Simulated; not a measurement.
# Settings and their price: twisted graphene monolayer on bilayer, 13.17° (114 atoms)

The cell holds 114 atoms: 114 C. Cell: a = 10.723 Å, b = 10.723 Å, c = 20.690 Å, α = 90.0°, β = 90.0°, γ = 120.0°. It derives from C (graphene). Graphene (a = 2.46 Å) under graphene (a = 2.46 Å), monolayer on bilayer, commensurate cell of 19 unit cells a layer, twist 13.17 deg; facing planes 3.32, 3.37 Å apart as built; 14 Å of vacuum; minimised with a classical potential. Regions: layer 1, 38 atoms (38 C); layer 2, 38 atoms (38 C); layer 3, 38 atoms (38 C). Vacuum lies along c.

Geometry: as built.

Reference run: Kohn-Sham DFT, PBE+D3(BJ), PAW (set soft_2), plane waves, cutoff 420 eV, k-mesh 3×3×1, fermi-dirac smearing of 0.05 eV.

| Property | Result |
| --- | --- |
| r.m.s. force component | 0.01546 eV/Å |
| SCF cycles | 8 |
| time | 2.1 min on 4 threads of Intel Xeon Platinum 8488C (Sapphire Rapids), shared host |

**Question.** The same geometry is run again with each of these changes. How far do the results move, and how long does each run take?
- support functions low
- Γ point alone
- cutoff 350 eV
- support functions medium

Differences are against the plane-wave reference (Kohn-Sham DFT, PBE+D3(BJ), PAW (set soft_2), plane waves), whose r.m.s. force component is 0.0155 eV/Å. Energies are set beside the reference only for runs with its functional, potentials and electron count. Times are for 4 threads of Intel Xeon Platinum 8488C (Sapphire Rapids), shared host. The reference's time includes the DOS, ELF and grids, which some other runs skip.

```csv
run,"Δ force, r.m.s. (meV/Å)",Δ energy (meV/atom),cycles,time,host memory (GiB)
reference,-,-,8,2.1 min,6.2
support functions low,1.59,-3.83,11,2.3 min,3.8
Γ point alone,10.9,-50.5,9,22 s,2.2
cutoff 350 eV,0.647,25.8,8,80 s,6.0
support functions medium,1.58,-3.83,12,2.5 min,3.9
```

Among numerical settings the force difference runs from 0.65 meV/Å (cutoff 350 eV) to 11 meV/Å (Γ point alone). Differences between support functions and plane waves include what basis error the plane-wave run still has. 

[Logs are printed without paths, hosts, clocks, repeated set-up lines and the standing remarks that a program may print on its own settings, such as how far it seeks lower states.]

[Hosts, paths, dates, database ids (printed as entryN), source tags and the programs' standing remarks are cut or masked in the printed files.]
